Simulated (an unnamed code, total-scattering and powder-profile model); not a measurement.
# A powder scan of MgMn2Al2

Simulated profile: kinematic lines, pseudo-Voigt shape with a Gaussian part from the instrument and a Lorentzian part 0.9λ/(D cos θ) + 4ε tan θ from the sample; no absorption or asymmetry.

Set-up: Cu Kα1 X-rays, λ = 1.5406 Å; 10° to 110° in steps of 0.01°; instrument width H² = U tan²θ + V tan θ + W with U = 0.0276, V = -0.00671, W = 0.0084 deg²; strongest peak 30000 counts, Poisson noise, background 2 % of it at low angle. The phase is pure MgMn2Al2. A made-up structure: cell and coordinates come from a PBE relaxation of a made-up starting structure. Peaks picked from the smoothed scan:

```tsv
2θ (°)	height	FWHM (°)
15.405	74.3	0.151
24.281	4.2	0.162
31.102	14.6	0.166
32.892	18.4	0.194
36.380	100.0	0.175
45.795	44.1	0.234
46.993	35.0	0.190
47.420	7.1	0.118
49.748	8.5	0.202
53.590	0.7	0.247
57.439	6.2	0.207
58.579	5.5	0.087
58.828	9.5	0.427
64.858	4.2	0.236
67.793	5.5	0.224
68.643	8.1	0.549
68.980	5.7	0.127
70.837	2.1	0.242
74.569	0.6	0.261
77.249	1.7	0.264
78.248	0.9	0.284
80.246	8.9	0.289
83.843	5.7	0.295
86.471	6.9	0.309
87.671	2.0	0.292
93.278	3.9	0.338
96.767	2.7	0.429
102.137	2.9	0.395
104.986	1.1	0.301
105.797	1.6	0.413
```

Picked widths are read at half the prominence, so those of peaks with close neighbours or at the end of the range are artefacts.

**Task.** Index the well-separated peaks and refine the cell.

On tetragonal axes (1/d² = (h² + k²)/a² + l²/c²) the peaks free of neighbours at other d are 15.405° = 002, 24.281° = 101, 31.102° = 004, 36.380° = 112, 49.748° = 202, 57.439° = 204, 64.858° = 008, 67.793° = 215, 70.837° = 222, 77.249° = 224, 80.246° = 312, 83.843° = 208, 87.671° = 226, 93.278° = 1 1 10. Least squares on the picked positions gives a = 3.8643 Å, c = 11.4933 Å, r.m.s. 0.0071° in 2θ. The other picked peaks are weak, overlap or lie at the end of the range, and are left out of the fit.

The simulation used a = 3.8640 Å, c = 11.4939 Å in I4/mmm, with crystallites of 100 nm and microstrain 0.0005; 41 lines above 0.2 % of the strongest lie in the range and 30 maxima were picked. The fitted edges miss the true ones by up to 0.0006 Å.

All indices obey h+k+l=2n, so the lattice is body-centred (I). The space group sets no further condition on zones or rows. Absences alone leave I4, I-4, I4/m, I422, I4mm, I-4m2, I-42m and I4/mmm; intensities must choose among them.

The run (unnamed code, cell relaxation, PBE, spin-polarised, MgMn2Al2, 5 atoms, k-mesh 9×9×9, cutoff 420 eV) took 20 s on 4 threads of AMD EPYC 9B45 (Zen 5), shared host.

[Logs are printed without paths, hosts, clocks, repeated set-up lines and the standing remarks that a program may print on its own settings, such as how far it seeks lower states.]

[A formula made up here can match a known compound.]
